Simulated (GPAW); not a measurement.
# 2H-CrSTe monolayer: work function by functional and basis, part 2 of 2

Aim: the work function of both faces of 2H-CrSTe monolayer, and its spread over functionals and bases.

GPAW 26.7.0; GPAW, PAW setups; layer in a repeated cell with vacuum, relaxation of atoms and in-plane cell (the session's first sound run).

So far, upper work function (eV): step 3 (the slab's potential, PBE, GPAW) 5.64; step 5 (self-consistent run: xc = "RPBE") 5.55; step 6 (self-consistent run: xc = "vdW-DF2", GPAW, PAW setups, GPAW) 6.05; step 7 (OptPBE vdW: xc = "optPBE-vdW", GPAW, PAW setups, GPAW) 5.89; step 8 (self-consistent run: xc = "LDA") 5.87.

## Step 9: Real-space grid: mode = "fd"

Level of this step: GPAW, PAW setups; slab in vacuum (GPAW).

A real-space grid is a second complete basis, so it checks the plane-wave result.

Input file run.py:

```python
import json
import numpy as np
from ase import Atoms
from gpaw import GPAW

slab = Atoms(
    ['Te', 'Cr', 'S'],
    positions=[
        [0.00000, 1.88768, 7.00000],
        [-0.00000, -0.00000, 8.81299],
        [0.00000, 1.88768, 10.17627]],
    cell=[[3.26957, -0.0, 0.0], [-1.63478, 2.83153, 0.0], [0.0, 0.0, 17.1763]],
    pbc=[True, True, False])

slab.calc = GPAW(mode='fd', h=0.18, xc='PBE', kpts={'size': (9, 9, 1), 'gamma': True},
                 occupations={'name': 'fermi-dirac', 'width': 0.05}, nbands='160%',
                 convergence={'density': 1e-05}, maxiter=200,
                 poissonsolver={'dipolelayer': 'xy'},
                 symmetry={'tolerance': 1e-3}, txt='slab.txt')
result = {}
energy = slab.get_potential_energy()
fermi = slab.calc.get_fermi_level()
v = slab.calc.get_electrostatic_potential().mean((0, 1)) - fermi
n = slab.calc.get_pseudo_density().mean((0, 1))
L = slab.cell[2, 2]
z = np.arange(len(v)) * L / len(v)
low, high = slab.positions[:, 2].min(), slab.positions[:, 2].max()
below, above = np.interp([low - 4.8, high + 4.8], z, v)
slopes = [np.interp(x, z, np.gradient(v, z)) for x in (low - 4.8, high + 4.8)]
eps = np.array([[slab.calc.get_eigenvalues(k, s) for k in range(len(slab.calc.get_ibz_k_points()))]
                for s in range(slab.calc.get_number_of_spins())]) - fermi
top, bottom = eps[eps < 0].max(), eps[eps > 0].min()
dipole = slab.get_dipole_moment()[2]
print(f'energy {energy:.4f} eV, Fermi level {fermi:.4f} eV, dipole {dipole:.5f} e A')
print(f'potential 4.8 A off the faces, from the Fermi level: lower {below:.4f} eV, upper {above:.4f} eV')
print(f'slope of the potential there: lower {slopes[0]:.5f}, upper {slopes[1]:.5f} eV/A')
print(f'nearest levels on the mesh: {top:.4f} and {bottom:.4f} eV')
print('magnetic moment', round(slab.get_magnetic_moment(), 3))
result.update(energy=energy, fermi=fermi, dipole=dipole, below=below, above=above, slopes=slopes, edges=[top, bottom],
              z=z.tolist(), v=v.tolist(), n=n.tolist(), positions=slab.positions.tolist(),
              forces=slab.get_forces(apply_constraint=False).tolist(), moments=slab.get_magnetic_moments().tolist())
json.dump(result, open('result.json', 'w'))
```

Run with:

```
$ OMP_NUM_THREADS=1 OPENBLAS_NUM_THREADS=1 python run.py
```

What it wrote:

```text
energy -17.6355 eV, Fermi level -4.8540 eV, dipole -0.08049 e A
potential 4.8 A off the faces, from the Fermi level: lower 4.0670 eV, upper 5.6407 eV
slope of the potential there: lower -0.00033, upper 0.00009 eV/A
nearest levels on the mesh: -0.1370 and 0.1327 eV
magnetic moment 0.0
```

The job ended after 44 s (1 thread of AMD EPYC 9R14 (Zen 4), shared host; peak memory 0.29 GiB).

This step gave:

```
dipole along the normal                    : -0.08049 e·Å
levels nearest the Fermi level on the mesh : -0.1370, 0.1327 eV from the Fermi level
upper work function                        : 5.641 eV
lower work function                        : 4.067 eV
```

The upper face's work function is 5.641 eV, against 5.640 eV in the first plane-wave PBE run at this geometry.

## Step 10: Atomic orbitals: mode = "lcao"

Atom-centred orbitals end a few angstrom from the surface, which tests how much the density's tail matters.

Edit run.py of step 9 so:

```diff
@@ -14,4 +14,4 @@
 
-slab.calc = GPAW(mode='fd', h=0.18, xc='PBE', kpts={'size': (9, 9, 1), 'gamma': True},
-                 occupations={'name': 'fermi-dirac', 'width': 0.05}, nbands='160%',
+slab.calc = GPAW(mode='lcao', basis='dzp', h=0.18, xc='PBE', kpts={'size': (9, 9, 1), 'gamma': True},
+                 occupations={'name': 'fermi-dirac', 'width': 0.05}, nbands='120%',
                  convergence={'density': 1e-05}, maxiter=200,
```

What it wrote:

```text
energy -16.4224 eV, Fermi level -4.7583 eV, dipole -0.07096 e A
potential 4.8 A off the faces, from the Fermi level: lower 4.0646 eV, upper 5.4520 eV
slope of the potential there: lower 0.00000, upper 0.00000 eV/A
nearest levels on the mesh: -0.0872 and 0.0898 eV
magnetic moment 0.0
```

Wall time 28 s (1 thread); peak memory 0.24 GiB.

Numbers from this step:

```yaml
dipole_along_the_normal: -0.07096 e·Å
levels_nearest_the_fermi_level_on_the_mesh: -0.08725, 0.08982 eV from the Fermi level
upper_work_function: 5.452 eV
lower_work_function: 4.065 eV
```

Table of electrostatic potential energy of an electron (without an applied field's), less the Fermi level, planar mean by z:

| z (Å) | electrostatic potential energy of an electron (without an applied field's), less the Fermi level, planar mean (eV) |
| --- | --- |
| 0 | 4.76 |
| 1 | 4.06 |
| 2 | 4.06 |
| 3 | 4.06 |
| 4 | 4.06 |
| 5 | 3.89 |
| 6 | -0.555 |
| 7 | -25.9 |
| 8 | -4.57 |
| 9 | -12.2 |
| 10 | -15.3 |
| 11 | 2.01 |
| 12 | 5.38 |
| 13 | 5.45 |
| 14 | 5.45 |
| 15 | 5.45 |
| 16 | 5.45 |
| 17 | 5.45 |

The upper face's work function is 5.452 eV, against 5.640 eV in the first plane-wave PBE run at this geometry.

## Step 11: All levels side by side

Times are for 1 thread of AMD EPYC 9R14 (Zen 4), shared host. The series side by side:

| no. | run | upper work function (eV) | lower work function (eV) | time | memory (GiB) |
| --- | --- | --- | --- | --- | --- |
| 1 | pw | 5.640 | 4.063 | 8.9 s | 0.17 |
| 2 | revPBE | 5.545 | 3.958 | 7.8 s | 0.17 |
| 3 | RPBE | 5.552 | 3.953 | 8.1 s | 0.17 |
| 4 | vdW DF2 | 6.047 | 4.378 | 13 s | 0.28 |
| 5 | optPBE vdW | 5.890 | 4.278 | 14 s | 0.28 |
| 6 | LDA | 5.871 | 4.343 | 10 s | 0.16 |
| 7 | fd | 5.641 | 4.067 | 44 s | 0.29 |
| 8 | lcao | 5.452 | 4.065 | 28 s | 0.24 |

## Step 12: Side by side

Results and costs are gathered.

This step: comparison of work functions, dipole and cost (GPAW 26.7.0).

Ladder, by row:

| step | code | work function, upper (eV) | work function, lower (eV) | dipole (e Å) | wall time (s) | peak memory (GiB) | threads |
| --- | --- | --- | --- | --- | --- | --- | --- |
| pw | GPAW | 5.64 | 4.063 | -0.0808 | 8.94 | 0.17 | 1 |
| revPBE | GPAW | 5.545 | 3.958 | -0.08135 | 7.85 | 0.17 | 1 |
| RPBE | GPAW | 5.552 | 3.953 | -0.08195 | 8.09 | 0.17 | 1 |
| vdW-DF2 | GPAW | 6.047 | 4.378 | -0.08547 | 13.35 | 0.28 | 1 |
| optPBE-vdW | GPAW | 5.89 | 4.278 | -0.08259 | 13.82 | 0.28 | 1 |
| LDA | GPAW | 5.871 | 4.343 | -0.0783 | 10.39 | 0.16 | 1 |
| fd | GPAW | 5.641 | 4.067 | -0.08049 | 43.77 | 0.29 | 1 |
| lcao | GPAW | 5.452 | 4.065 | -0.07096 | 27.93 | 0.24 | 1 |

## Step 13: A changed run

One more run, with changed settings.

This step: GPAW, PAW setups; slab in vacuum (GPAW 26.7.0).

Edit run.py of step 10 so:

```diff
@@ -3,3 +3,3 @@
 from ase import Atoms
-from gpaw import GPAW
+from gpaw import GPAW, PW
 
@@ -12,7 +12,7 @@
     cell=[[3.26957, -0.0, 0.0], [-1.63478, 2.83153, 0.0], [0.0, 0.0, 17.1763]],
-    pbc=[True, True, False])
+    pbc=[True, True, True])
 
-slab.calc = GPAW(mode='lcao', basis='dzp', h=0.18, xc='PBE', kpts={'size': (9, 9, 1), 'gamma': True},
-                 occupations={'name': 'fermi-dirac', 'width': 0.05}, nbands='120%',
-                 convergence={'density': 1e-05}, maxiter=200,
+slab.calc = GPAW(mode=PW(400), xc='PBE', kpts={'size': (9, 9, 1), 'gamma': True},
+                 occupations={'name': 'fermi-dirac', 'width': 0.05}, nbands='160%',
+                 convergence={'density': 1e-05}, maxiter=75,
                  poissonsolver={'dipolelayer': 'xy'},
```

What it wrote:

```text
AssertionError
```

The job ended after 0.86 s (1 thread; peak memory 0.13 GiB).

The input was rejected at the start.

The fault put into the input: a dipole layer in a cell that repeats along the normal (pbc_z = true).

## Step 14: Results

| Quantity | Value |
| --- | --- |
| work function, upper and lower face | 5.640 and 4.063 eV |
| dipole along the normal | -0.0808 e Å |

With plane waves and PBE the work function is 5.64 eV on the upper face and 4.06 eV on the lower. The two faces differ by 1.6 eV, the step that the slab's dipole makes (e p/(ε0 A) gives 1.6 eV), so the dipole layer is needed. Over the sound runs of the table the upper face's work function spans 5.452 (lcao) to 6.047 eV (vdW-DF2). Atomic orbitals miss the plane-wave value by -0.19 eV, since they describe the tail of the density in the vacuum poorly. The relaxation of atoms and cell ran in a fully periodic cell without the dipole layer, so the atoms of this polar layer felt a small spurious field. The runs had no spin polarisation, so a magnetic state, which thin layers of d-metal atoms can have, wasn't tested. The layer's cell and atoms come from the relaxation; spin-orbit coupling and temperature are left out.

[Logs are printed without paths, hosts, clocks, repeated set-up lines and the standing remarks that a program may print on its own settings, such as how far it seeks lower states.]

[Hosts, paths, dates, database ids (printed as entryN), source tags and the programs' standing remarks are cut or masked in the printed files.]
